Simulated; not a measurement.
# Quasiparticle gap of GeH (hydrogen-terminated (111) film, 2 layers), part 2 of 2

Aim: the quasiparticle gap of GeH (hydrogen-terminated (111) film, 2 layers), starting from PBEsol.

PBEsol, then G0W0 on it, plane waves, PAW. Known limits of the many-body steps: not at the basis limit; coarse mesh for a sheet; no spin-orbit coupling.

So far. Step 3 (Bands along the symmetry lines): The gap is direct, at Γ.

### Step 4. One-shot GW

G0W0 replaces the xc potential by the self-energy, built once from these orbitals. Only a window of levels is corrected, while the sums run over the empty bands that the input names. This step takes PAW set soft_1 files.

This step: G0W0 on PBEsol, plane waves, PAW; PAW set soft_1.

Input file input.yaml:

```yaml
crystal:
  lattice:
    - [4.000810168, 0.0, 0.0]
    - [2.000405084, 3.4648032412, 0.0]
    - [0.0, 0.0, 30.9]
  atoms:
    - { symbol: Ge, position: [0.6666666667, 0.6666666667, 0.4880669943] }
    - { symbol: Ge, position: [0.0, 1.0, 0.5119330057] }
    - { symbol: H, position: [0.6666666667, 0.6666666667, 0.4380182977] }
    - { symbol: H, position: [0.0, 1.0, 0.5619817023] }
  periodic: [true, true, false]
kpoints:
  mp_grid: { grid: [6, 6, 1] }
hamiltonian:
  xc: pbesol
  pseudopotentials: { kind: paw, paw: { folder: soft_1 }, xc_functional: pbe }
scf:
  occupations: { method: fixed }
  convergence: { dr2_threshold: 1.0e-10 }
gw:
  n_empty_bands: 631
  ecut_chi: 75.0
  qp_bands: [v2, c2]
  qp_kpoints: band_edges
  screening: { model: contour_deformation }
```

Started as:

```sh
dft run input.yaml --threads 3 --pin off --max-ram 92160MiB --backend cuda --events-out ev --progress --plain --runs-dir out --devices 1 --max-vram 13GiB
```

Numbers of over 12 decimals in the logs are rounded to 6 here.

What it wrote:

```text
GPUs: using 1 of 1 available (devices: 1).
[...]
GPU FFT provider: cuFFT
GPU libraries: cuBLAS 13.8.2, cuFFT 12.4.0, cuSOLVER 12.3.4
Crystal: 4 atoms, lattice volume = 428.336 Å³
Basis set: ecut = 420 eV, 8419 PW (Γ)
Bands: 19, of which v1, the nominal top of the filled ones, is band 15 counted from 1 (14 counted from 0)
Symmetry: 12 space group operations
[...]
k-points: 7 of 36
[...]
GPU buffer pool allocated for 157464 grid points (all kernels)
[...]
SCF iter   1: F=—  HF=-8538.303749 eV  |F-HF|=—  |Δ(HF+E_count)|=         —  Δρ=2.13e-2  dr2=1.68e0  ethr=3.10e-3  ⟨swp⟩=6.7  Hψ=642  notcnv=0  defer=9
[...]
SCF iter   9: F=-8537.787209 eV  HF=-8537.787209 eV  |F-HF|=4.91e-11  |Δ(HF+E_count)|=   1.43e-9  Δρ=7.57e-8  dr2=2.05e-11  ethr=1.00e-12  ⟨swp⟩=12.0  Hψ=777  notcnv=0
SCF 1 converged in 9 iterations: F = -8537.787209 eV  dr2 = 2.05e-11
[...]
NSCF: frozen V_eff on 7 k-points
the band table was solved once the SCF had ended and its energy, with any forces and stress, was formed, with the checks that follow a solve (961 applications of the Hamiltonian). They found nothing against the state; the energy, forces and stress were not computed again (output.eigenvalues in the input reference)
[...]
G₀W₀ screening: q 1/7
[... further progress lines ...]
SCF converged after 9 iterations
Free energy (F): -8537.787209 eV
[...]
Internal energy: -8537.787209 eV  (E = F + TS)
E sigma→0 (E₀):  -8537.787209 eV
Fermi energy:    -4.843838 eV
[...]
--- Band table (eV; the first three rows and the last of 7) ---
  k-point 0: bands = [... 11 lower, -11.1230, -7.3154, -4.8438, -4.8438, -3.6176, -1.0615, -0.6769, -0.6769]
  k-point 1: bands = [... 11 lower, -11.1518, -7.3463, -6.9018, -5.3886, -2.3454, -0.8013 (-0.8013°), -0.6458, 0.1622]
  k-point 2: bands = [... 11 lower, -11.7165, -8.3878, -7.4688, -6.1364, -2.7713, -0.6516, -0.2289, 0.8169]
  k-point 6: bands = [... 11 lower, -13.3433, -8.2614, -7.9296, -7.9296, -0.6259, -0.2737, -0.2737, 2.1412]
  ° read free of the cell's end (the report's vacuum.weakly_bound_levels)
--- G₀W₀: contour deformation, 7 samples at zero and on the imaginary axis and 2 off it, 36 q-points, 631 empty bands' worth ---
  eigenvalues of the whole cell's RPA ε∞ on this k-mesh (on a slab, of 1 + 4πα/V) = 1.1161, 4.1480, 4.1480; static W/v taken at q = 0 is 0.480380
  gw.qp_kpoints: band_edges: 5 of 7 stored k-points solved, in 1 pass; an edge of the gap read off the rows below is read off those points alone
    valence top: of the k-points left out ik 5 came nearest to being solved in a further pass, in band 15 (counted from 1, as in the quasiparticle table): it holds the edge there only if its correction is more favourable than any solved in that band by at least 2.430 eV; those differ by 0.088 eV
    conduction bottom: of the k-points left out ik 5 came nearest to being solved in a further pass, in band 16 (counted from 1, as in the quasiparticle table): it holds the edge there only if its correction is more favourable than any solved in that band by at least 2.184 eV; those differ by 0.184 eV
  `?` marks the rows in doubt; gw_qp.tsv's column doubts and the gw_qp event give each row's grounds
    ik  band        ε_KS         Σx   Σc(E_QP)       V_xc       Z   E_QP_lin       E_QP  E_QP is
     0    14     -4.8438   -15.4570     0.8488   -14.1370  0.7018    -5.3340    -5.3151  root
     0    15     -4.8438   -15.4570     0.8488   -14.1370  0.7018    -5.3340    -5.3151  root
     0    16     -3.6176   -10.3999    -3.1906   -14.2124  0.7115    -2.9584    -2.9957  root
     0    17     -1.0615    -3.2218    -2.5447    -6.1357  0.7581    -0.6823    -0.6923  root
     1    14     -6.9018   -15.2664     1.5043   -13.2418  0.6802    -7.4507    -7.4221  root
     1    15     -5.3886   -15.2251     1.0136   -13.7151  0.6970    -5.9060    -5.8850  root
     1    16     -2.3454    -8.7777    -3.4695   -12.7916  0.7064    -1.7742    -1.8010  root
     1    17     -0.8013    -3.7242    -2.7651    -6.9263  0.7494    -0.3489    -0.3643  root
     2    14     -7.4688   -16.1895     2.6532   -12.6157  0.6767    -8.4998    -8.3894  root ?
     2    15     -6.1364   -15.1748     1.3391   -13.2969  0.6891    -6.7009    -6.6751  root
     2    16     -2.7713    -7.8350    -3.4004   -11.7170  0.7110    -2.2699    -2.2898  root
     2    17     -0.6516    -4.7261    -3.4536    -8.6422  0.7208    -0.1708    -0.1891  root
     3    14     -7.6488   -16.0815     2.6607   -12.5156  0.6744    -8.6594    -8.5540  root ?
     3    15     -6.4266   -15.1833     1.4706   -13.1589  0.6866    -7.0089    -6.9805  root
     3    16     -2.8985    -8.0641    -3.3971   -11.9397  0.7096    -2.4006    -2.4201  root
     3    17     -1.1293    -4.6743    -3.4179    -8.5156  0.7216    -0.6909    -0.7058  root
     4    14     -7.4739   -16.1286     2.6448   -12.5659  0.6764    -8.5012    -8.3918  root ?
     4    15     -6.5005   -14.7577     1.4098   -12.7886  0.6850    -7.0894    -7.0598  root
     4    16     -1.0448    -5.6398    -3.3513    -9.4290  0.7200    -0.5907    -0.6069  root
     4    17     -0.9869    -8.5947    -3.9899   -13.1836  0.6884    -0.3511    -0.3879  root
```

It took 37 s on 1 × NVIDIA H100 80GB HBM3 (shared by 6 runs) with 3 threads of AMD EPYC 7R13 (Zen 3), shared host; peak memory 2.3 GiB.

Numbers from this step:

```
bands summed                                 : 646
plane waves in the screening matrix          : 613
q-points in the mesh                         : 36
G0W0 gap on the mesh                         : 2.319 eV
k of the valence top                         : 0, 0, 0
k of the conduction bottom                   : 0, 0, 0
starting gap on the mesh                     : 1.226 eV
Z at the valence top                         : 0.7018
Z at the conduction bottom                   : 0.7115
least direct G0W0 gap on the computed points : 2.319 eV
```

The gap on the mesh goes from 1.23 eV to 2.32 eV, a correction of +1.09 eV. Between the two edge states, bare exchange in place of the xc potential would open the gap by 5.13 eV, and correlation takes back 4.04 eV.

Limits: finite bands, cutoff and mesh; coarse mesh for a sheet; no spin-orbit coupling. v1 is the top filled band, c1 the lowest empty one. The levels before and after the correction (eV, zero at the valence-band top of each column):

```tsv
	conduction bottom	valence top
Kohn-Sham	1.23	0.00
G0W0	2.32	0.00
```

```tsv
	level	occupation	energy (eV)
Kohn-Sham	Γ v2-v1	2	0.000
Kohn-Sham	Γ c1	0	1.226
Kohn-Sham	Γ c2	0	3.782
G0W0	Γ v2-v1	2	0.000
G0W0	Γ c1	0	2.319
G0W0	Γ c2	0	4.623
```

The parts of the quasiparticle energy at the two band edges (eV; QP = start + Σx + Σc − Vxc):

```tsv
run	edge	start	Σx	Σc	Vxc	Z	QP
G0W0	valence top	-4.84	-15.46	0.85	-14.14	0.70	-5.32
G0W0	conduction bottom	-3.62	-10.40	-3.19	-14.21	0.71	-3.00
```

### Step 5. Spin-orbit coupling

The many-body steps leave out spin-orbit coupling, so its effect is taken from a two-component run, with twice the bands.

This step: DFT, PBEsol with spin-orbit coupling, plane waves, PAW; PAW set soft_1.

Input file input.yaml:

```yaml
crystal:
  lattice:
    - [4.000810168, 0.0, 0.0]
    - [2.000405084, 3.4648032412, 0.0]
    - [0.0, 0.0, 30.9]
  atoms:
    - { symbol: Ge, position: [0.6666666667, 0.6666666667, 0.4880669943] }
    - { symbol: Ge, position: [0.0, 1.0, 0.5119330057] }
    - { symbol: H, position: [0.6666666667, 0.6666666667, 0.4380182977] }
    - { symbol: H, position: [0.0, 1.0, 0.5619817023] }
  periodic: [true, true, false]
kpoints:
  mp_grid: { grid: [6, 6, 1] }
  band_path:
    path: [[0.0, 0.0, 0.0], [0.5, 0.0, 0.0], [0.6666666667, 0.3333333333, 0.0]]
    npoints: 1
hamiltonian:
  xc: pbesol
  pseudopotentials: { kind: paw_fr, paw: { folder: soft_1 }, xc_functional: pbe }
scf:
  occupations: { method: fermi_dirac, width: 0.02 }
  n_extra_bands: 10
magnetization:
  noncollinear: true
  spin_orbit: true
output:
  eigenvalues: true
  forces: true
  stress: true
```

What it wrote:

```text
[...]
GPUs: using 1 of 1 available (devices: 1).
[...]
non-collinear run that drives no moment, with spin-orbit: no starting moment large enough to seed its density (crystal.atoms[].spin), no starting occupations that ask for one, no magnetisation constraint and no magnetic field, so the semilocal B_xc is pinned to zero
[...]
GPU FFT provider: cuFFT
GPU libraries: cuBLAS 13.8.2, cuFFT 12.4.0, cuSOLVER 12.3.4
Crystal: 4 atoms, lattice volume = 428.336 Å³
Basis set: ecut = 420 eV, 8419 PW (Γ), exchange–correlation on 54×54×432 points (8 copies of the dense FFT grid, shifted against one another)
Bands: 40, of which v1, the nominal top of the filled ones, is band 30 counted from 1 (29 counted from 0)
Symmetry: 12 space group operations + 12 with time reversal
[...]
k-points: 7 of 36
Projection manifold: j_resolved (fully-relativistic pseudo-atomic orbitals)
[...]
GPU buffer pool allocated for 157464 grid points (all kernels)
[...]
SCF iter   1: F=—  HF=-8538.494309 eV  |F-HF|=—  |Δ(HF+E_count)|=         —  Δρ=2.13e-2  dr2=1.69e0  dr2_m=0.00e0 (ungated)  ethr=3.10e-3  |M|=0.00e0 ∫|m|=0.00e0 μB  |m|>n=0.0e0 m-floor=0.0e0 τ_xc=0.0e0  β_m=0.30  ⟨swp⟩=13.3  Hψ=942  notcnv=0
[...]
SCF iter   8: F=-8537.975478 eV  HF=-8537.975478 eV  |F-HF|=1.48e-8  |Δ(HF+E_count)|=   2.29e-7  Δρ=7.85e-7  dr2=2.71e-9  dr2_m=0.00e0 (ungated)  ethr=3.33e-10  |M|=0.00e0 ∫|m|=0.00e0 μB  |m|>n=0.0e0 m-floor=0.0e0 τ_xc=0.0e0  ⟨swp⟩=22.4  Hψ=1000  notcnv=0
SCF 1 converged in 8 iterations: F = -8537.975478 eV  dr2 = 2.71e-9
[...]
SCF converged after 8 iterations
Magnetization: |M| = 0.0000 μB,  M = (+0.0000, +0.0000, +0.0000) μB
Absolute magnetization: 0.0000 μB (∫|m|)
  site 0: m = (+0.0000, +0.0000, +0.0000) μB, |m| = 0.0000 μB  (R = 0.64 Å)
  site 1: m = (+0.0000, +0.0000, +0.0000) μB, |m| = 0.0000 μB  (R = 0.64 Å)
  site 2: m = (+0.0000, +0.0000, +0.0000) μB, |m| = 0.0000 μB  (R = 0.64 Å)
  site 3: m = (+0.0000, +0.0000, +0.0000) μB, |m| = 0.0000 μB  (R = 0.64 Å)
Free energy (F): -8537.975478 eV
[...]
Internal energy: -8537.975478 eV  (E = F + TS)
E sigma→0 (E₀):  -8537.975478 eV
Fermi energy:    -4.181514 eV
[...]
--- Forces (eV/Å), atoms counted from 1 ---
  atom   1  Ge     0.00000000     0.00000000    -0.01573725
  atom   2  Ge     0.00000000    -0.00000000     0.01573725
  atom   3  H      0.00000000    -0.00000000     0.00790305
  atom   4  H     -0.00000000     0.00000000    -0.00790305
  max |Σ_I F_I| component: 9.25e-18 eV/Å
--- 2D stress c σ (N/m, compression-positive) ---
        0.153735      -0.000000       0.000000
        0.000000       0.153735       0.000000
        0.000000       0.000000       0.000000
  P = ½ c Tr σ = 0.1537 N/m
--- Band table (eV; the first three rows and the last of 7) ---
  k-point 0: bands = [... 26 lower, -4.9406, -4.9406, -4.7466, -4.7466, -3.6165, -3.6165, -1.0672 (-1.0673°), -1.0672 (-1.0673°), ... 6 higher]
  k-point 1: bands = [... 26 lower, -6.9011, -6.9011, -5.3870, -5.3870, -2.3457, -2.3457, -0.8026 (-0.8026°), -0.8026 (-0.8026°), ... 6 higher]
  k-point 2: bands = [... 26 lower, -7.4713, -7.4713, -6.1349, -6.1349, -2.7704, -2.7704, -0.6510, -0.6510, ... 6 higher]
  k-point 6: bands = [... 26 lower, -7.9416, -7.9416, -7.9113, -7.9113, -0.6254, -0.6254, -0.2840, -0.2840, ... 6 higher]
  ° read free of the cell's end (the report's vacuum.weakly_bound_levels)
```

Run time: 12 s. Hardware: 1 × NVIDIA H100 80GB HBM3 (shared by 6 runs) with 3 threads; peak memory 1 GiB; 8.8 s of CPU time.

This step gave:

| Property | Result |
| --- | --- |
| gap | 1.130 eV |
| valence top at | Γ |
| conduction bottom at | Γ |
| least direct gap | 1.130 eV |
| cell height | 30.9 Å |
| thickness between outer atoms | 3.830 Å |
| ionisation potential (top face) | 4.746 eV |
| electron affinity (top face) | 3.616 eV |

The gap stands −0.10 eV against PBEsol.

With spin-orbit coupling the PBEsol gap goes from 1.226 eV to 1.130 eV, a change of −0.096 eV, read at the same corners and edge points and on the mesh. Added to the G0W0 gap, 2.319 eV, it gives 2.223 eV.

### Step 6. Outcome

```
PBEsol gap                 : 1.23 eV, direct
G0W0 gap on the mesh       : 2.32 eV, from k = Γ to k = Γ
with the spin-orbit change : 2.22 eV
GW settings                : 6×6×1 mesh, 631 empty bands, screening to 75 eV, PAW set soft_1 files
known limits               : not at the basis limit; coarse mesh for a sheet
```

What this shows: G0W0 changes the gap by +1.09 eV, from 1.23 eV to 2.32 eV on the mesh: the valence edge shifts by −0.47 eV and the conduction edge by +0.62 eV on the run's own scale; in a sheet such absolute shifts are far from their band limit. Z is 0.70 and 0.71 at the edges, as usual for well-defined quasiparticles. The GW step took 37 s, about 3.0 times the 12 s of the PBEsol step. Bands and cutoff are finite, so the gap is not at the basis limit. The miss can reach some tenths of an eV and take either sign; the mesh is an error of its own. In a film the band edges may be surface states, so its gap need not approach the bulk's. At these cutoffs the gaps of films stand short of the band limit, often by tenths of an eV, while the trend with thickness is less touched. The mesh in the plane is coarse for a sheet; gap and any exciton binding can still move on denser ones.

[Paths, hosts, dates, memory and timing lines, banners, echoed tables and standing remarks are left out of the program output.]

[Logs are printed without paths, hosts, clocks, repeated set-up lines and the standing remarks that a program may print on its own settings, such as how far it seeks lower states.]

[Runs of the session that timed out or met a known fault of the program may be left out.]

[Cells called generated may have been cut or substituted from an entry of the Crystallography Open Database or the Materials Project.]

[Hosts, paths, dates, database ids (printed as entryN), source tags and the programs' standing remarks are cut or masked in the printed files.]
